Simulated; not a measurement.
# Puckered GeSe bilayer (AB) in a perpendicular field, part 3 of 3

What dipole does a perpendicular field induce in the puckered GeSe bilayer (AB), and does the gap follow? A positive field points along +c.

Plane-wave DFT, PBE-D3(BJ), built-in PAW.

So far, gap along the path (eV): step 3 (single point, field 0, start network) 1.15; step 6 (field 0.1 V/Å) 1.14; step 7 (field -0.1 V/Å) 1.14; step 8 (field 0.2 V/Å) 1.11; step 9 (field -0.2 V/Å) 1.11.

**10. Single point, field 0.3 V/Å**

Input file input.yaml:

```yaml
crystal:
  lattice:
    - [4.3158741467, 0.0, 0.0]
    - [0.0, 3.9295510464, 0.0]
    - [0.0, 0.0, 26.071278662]
  atoms:
    - { symbol: Ge, position: [0.0459451738, 0.0, 0.3452074644] }
    - { symbol: Se, position: [0.4524343159, 0.5, 0.3458589317] }
    - { symbol: Se, position: [0.9536181761, 0.0, 0.4412433424] }
    - { symbol: Ge, position: [0.5480023341, 0.5, 0.4427654303] }
    - { symbol: Ge, position: [0.0480023341, 0.5, 0.5572345697] }
    - { symbol: Se, position: [0.4536181761, 0.0, 0.5587566576] }
    - { symbol: Se, position: [0.9524343159, 0.5, 0.6541410683] }
    - { symbol: Ge, position: [0.5459451738, 0.0, 0.6547925356] }
kpoints:
  mp_grid: { grid: [10, 12, 1] }
  band_path:
    path:
      - [0, 0, 0]
      - [0.5, 0, 0]
      - [0.5, 0.5, 0]
      - [0, 0, 0]
      - [0, 0.5, 0]
      - [0.5, 0.5, 0]
    npoints: 16
hamiltonian:
  xc: pbe
  dispersion: d3bj
scf:
  occupations: { method: fermi_dirac, width: 0.02585 }
  convergence: { dr2_threshold: 1.0e-10 }
efield:
  axis: 3
  dipole_correction: true
  ramp_position: 0.9551
  ramp_width: 0.0899
  amplitude: 0.3
output:
  write_potential: true
  write_density: true
  volumetric_format: npy
```

Launch:

```sh
$ dft run input.yaml --threads 4 --pin off --max-ram 8192MiB --backend cpu --events-out ev --progress --plain --runs-dir out
```

Numbers of over 12 decimals in the logs are rounded to 6 here.

The log of the run:

```text
[...]
Crystal: 8 atoms, lattice volume = 442.154 Å³
Basis set: ecut = 420 eV, 8661 PW (Γ)
Bands: 72, of which v1, the nominal top of the filled ones, is band 60 counted from 1 (59 counted from 0)
Symmetry: 2 space group operations
k-points: 42 of 120 (time reversal used)
[...]
k-point 0: bands = [... 56 lower, -0.8712, -0.7329, 0.2337, 0.4018, 2.0858, 3.3918, 3.5773, 3.6793, ... 8 higher]
  k-point 1: bands = [... 56 lower, -0.8041, -0.6300, 0.2400, 0.3982, 2.0901, 3.4586, 3.7473, 3.8853, ... 8 higher]
  k-point 2: bands = [... 56 lower, -0.5625, -0.4461, 0.2187, 0.3436, 2.1219, 3.3575, 3.6689, 3.7499, ... 8 higher]
  k-point 41: bands = [... 56 lower, -0.9046, -0.8993, -0.7687, -0.7533, 3.7986, 3.9141, 3.9194, 4.1125, ... 8 higher]
[key lines of the parts left out:]
SCF converged after 13 iterations
Free energy (F): -39060.309313 eV
Fermi energy:    1.449049 eV
Dipole field:    D = 0.117221 V/Å  (p = 0.286430 e·Å, saw-weighted, corrected)
```

The job ended after 1.8 min (4 threads of Arm Neoverse V1, shared host; peak memory 1.8 GiB; 7.2 min of CPU time).

The dipole is 0.286 e·Å, and the gap 1.072 eV.

**11. Atoms held, field -0.3 V/Å**

input.yaml: that of step 10 with these lines changed.

```diff
@@ -36,3 +36,3 @@
   ramp_width: 0.0899
-  amplitude: 0.3
+  amplitude: -0.3
 output:
```

The log of the run:

```text
[...]
Crystal: 8 atoms, lattice volume = 442.154 Å³
Basis set: ecut = 420 eV, 8661 PW (Γ)
Bands: 72, of which v1, the nominal top of the filled ones, is band 60 counted from 1 (59 counted from 0)
Symmetry: 2 space group operations
k-points: 42 of 120 (time reversal used)
[...]
k-point 0: bands = [... 56 lower, -0.8707, -0.7324, 0.2341, 0.4023, 2.0862, 3.3922, 3.5777, 3.6797, ... 8 higher]
  k-point 1: bands = [... 56 lower, -0.8036, -0.6295, 0.2405, 0.3987, 2.0906, 3.4591, 3.7477, 3.8857, ... 8 higher]
  k-point 2: bands = [... 56 lower, -0.5620, -0.4456, 0.2191, 0.3441, 2.1224, 3.3580, 3.6694, 3.7504, ... 8 higher]
  k-point 41: bands = [... 56 lower, -0.9041, -0.8989, -0.7683, -0.7528, 3.7991, 3.9146, 3.9199, 4.1130, ... 8 higher]
[key lines of the parts left out:]
SCF converged after 13 iterations
Free energy (F): -39060.309314 eV
Fermi energy:    1.449526 eV
Dipole field:    D = -0.117222 V/Å  (p = -0.286431 e·Å, saw-weighted, corrected)
```

Elapsed: 1.8 min, on 4 threads; peak memory 1.8 GiB; 7.2 min of CPU time.

The dipole is -0.286 e·Å, and the gap 1.072 eV.

**12. Atoms held, field 0.4 V/Å**

input.yaml: that of step 11 with these lines changed.

```diff
@@ -34,5 +34,5 @@
   dipole_correction: true
-  ramp_position: 0.9551
-  ramp_width: 0.0899
-  amplitude: -0.3
+  ramp_position: 0.9195
+  ramp_width: 0.1611
+  amplitude: 0.4
 output:
```

The log of the run:

```text
[...]
Crystal: 8 atoms, lattice volume = 442.154 Å³
Basis set: ecut = 420 eV, 8661 PW (Γ)
Bands: 72, of which v1, the nominal top of the filled ones, is band 60 counted from 1 (59 counted from 0)
Symmetry: 2 space group operations
k-points: 42 of 120 (time reversal used)
[...]
k-point 0: bands = [... 56 lower, -0.8523, -0.7241, 0.2101, 0.4192, 2.0706, 3.3637, 3.5516, 3.6889, ... 8 higher]
  k-point 1: bands = [... 56 lower, -0.8204, -0.6172, 0.2172, 0.4156, 2.0754, 3.4291, 3.7299, 3.8877, ... 8 higher]
  k-point 2: bands = [... 56 lower, -0.5859, -0.4324, 0.1985, 0.3612, 2.1084, 3.3446, 3.6413, 3.7515, ... 8 higher]
  k-point 41: bands = [... 56 lower, -0.9299, -0.9263, -0.7491, -0.7319, 3.7754, 3.8831, 3.9292, 4.1403, ... 8 higher]
[key lines of the parts left out:]
SCF converged after 15 iterations
Free energy (F): -39060.342736 eV
Fermi energy:    1.446979 eV
Dipole field:    D = 0.156347 V/Å  (p = 0.382034 e·Å, saw-weighted, corrected)
```

Elapsed: 1.9 min, on 4 threads; peak memory 1.8 GiB; 7.5 min of CPU time.

The dipole is 0.382 e·Å, and the gap 1.030 eV.

**13. Single point, field -0.4 V/Å**

input.yaml: that of step 12 with these lines changed.

```diff
@@ -36,3 +36,3 @@
   ramp_width: 0.1611
-  amplitude: 0.4
+  amplitude: -0.4
 output:
```

The log of the run:

```text
[...]
Crystal: 8 atoms, lattice volume = 442.154 Å³
Basis set: ecut = 420 eV, 8661 PW (Γ)
Bands: 72, of which v1, the nominal top of the filled ones, is band 60 counted from 1 (59 counted from 0)
Symmetry: 2 space group operations
k-points: 42 of 120 (time reversal used)
[...]
k-point 0: bands = [... 56 lower, -0.8517, -0.7235, 0.2107, 0.4198, 2.0712, 3.3643, 3.5523, 3.6895, ... 8 higher]
  k-point 1: bands = [... 56 lower, -0.8198, -0.6166, 0.2179, 0.4163, 2.0760, 3.4297, 3.7305, 3.8883, ... 8 higher]
  k-point 2: bands = [... 56 lower, -0.5853, -0.4317, 0.1992, 0.3619, 2.1090, 3.3453, 3.6419, 3.7521, ... 8 higher]
  k-point 41: bands = [... 56 lower, -0.9293, -0.9257, -0.7485, -0.7313, 3.7760, 3.8837, 3.9299, 4.1409, ... 8 higher]
[key lines of the parts left out:]
SCF converged after 15 iterations
Free energy (F): -39060.342736 eV
Fermi energy:    1.447614 eV
Dipole field:    D = -0.156347 V/Å  (p = -0.382034 e·Å, saw-weighted, corrected)
```

Elapsed: 1.9 min, on 4 threads; peak memory 1.8 GiB; 7.6 min of CPU time.

The dipole is -0.382 e·Å, and the gap 1.030 eV.

**14. Response, atoms held**

This step: plane-wave DFT, PBE-D3(BJ), built-in PAW; response to a field along the normal, atoms held.

The dipoles give the slope, and the difference of two potentials shows where the field is screened.

Numbers from this step:

```yaml
equivalent_conductor_thickness_p_eps_0ae: 10.18 Å
distance_between_the_outer_atoms: 8.071 Å
```

Table of dipole of the cell by applied field:

```csv
applied field (V/Å),dipole of the cell (e·Å)
-0.400,-0.382
-0.300,-0.286
-0.200,-0.191
-0.100,-0.0954
-0.050,-0.0477
0.000,-4.7e-7
0.050,0.0477
0.100,0.0954
0.200,0.191
0.300,0.286
0.400,0.382
```

Local field over the applied field, running mean. From the potentials at -0.05 and 0.05 V/Å; running mean over 2.8 Å. Table of local field over applied field by z:

```csv
z (Å),local field over applied field
5,0.993
6,0.946
7,0.730
8,0.396
9,0.119
10,0.0392
11,0.0380
12,0.115
13,0.128
14,0.119
15,0.0407
16,0.0395
17,0.105
18,0.374
19,0.707
20,0.939
21,0.992
22,0.999
```

Electrons, planar mean, per unit field. Table of induced electron density by z:

```csv
z (Å),induced electron density (e/Å³ per V/Å)
4.5,7.7e-6
5.0,2.4e-5
5.5,7.3e-5
6.0,2.1e-4
6.5,5.7e-4
7.0,0.00145
7.5,0.00308
8.0,0.00415
8.5,0.00141
9.0,-5.7e-4
9.5,1.6e-4
10.0,3.6e-4
10.5,-4.1e-4
11.0,-4.3e-5
11.5,5.9e-4
12.0,-8.6e-4
12.5,-0.00203
13.0,-1.7e-4
13.5,0.00189
14.0,0.00120
14.5,-5.2e-4
15.0,-1.5e-4
15.5,4.8e-4
16.0,-2.4e-4
16.5,-3.4e-4
17.0,5.8e-4
17.5,-8.7e-4
18.0,-0.00403
18.5,-0.00333
19.0,-0.00164
19.5,-6.6e-4
20.0,-2.4e-4
20.5,-8.6e-5
21.0,-2.8e-5
21.5,-9.1e-6
22.0,-2.8e-6
```

The smaller of the gaps on the path and on the k-mesh, counted as 0 under 0.03 eV. Table of gap by applied field:

```csv
applied field (V/Å),gap (eV)
-0.400,1.03
-0.300,1.07
-0.200,1.11
-0.100,1.14
-0.050,1.15
0.000,1.15
0.050,1.15
0.100,1.14
0.200,1.11
0.300,1.07
0.400,1.03
```

By hand: between -0.05 and 0.05 V/Å the dipole changes by 0.09543 e·Å, a slope of 0.9543 e·Å²/V. A perfect conductor of thickness t has p = ε₀AEt, so t = 180.95 × 0.9543 / 16.959 = 10.18 Å (e/ε₀ = 180.95 V·Å, A in Å²).

The induced dipole is that of a conductor 10.18 Å thick.

**15. Summary of results**

* gap without field: 1.15 eV
* ionisation energy, upper face: 4.61 eV
* electron affinity, upper face: 3.46 eV
* equivalent conductor thickness, atoms held: 10.2 Å

In words: The induced dipole equals that of a perfect conductor 10.18 Å thick, while the outer atoms lie 8.07 Å apart; an out-of-plane ε follows only once a thickness t is chosen, by 1 − 1/ε = 10.18 Å / t. The gap goes from 1.15 eV to 1.03 eV at -0.4 V/Å. With the field reversed the gap is 1.03 eV at 0.4 V/Å. Semilocal functionals give gaps that are too small, and excitons are not included. Spin-orbit coupling is left out.

[Logs are printed without paths, hosts, clocks, repeated set-up lines and the standing remarks that a program may print on its own settings, such as how far it seeks lower states.]

[Hosts, paths, dates, database ids (printed as entryN), source tags and the programs' standing remarks are cut or masked in the printed files.]

[Maps of the electrostatic potential energy from the program leave out the sawtooth potential of an applied field or a dipole correction, so their vacuum need not be flat; planar profiles and work functions include it.]
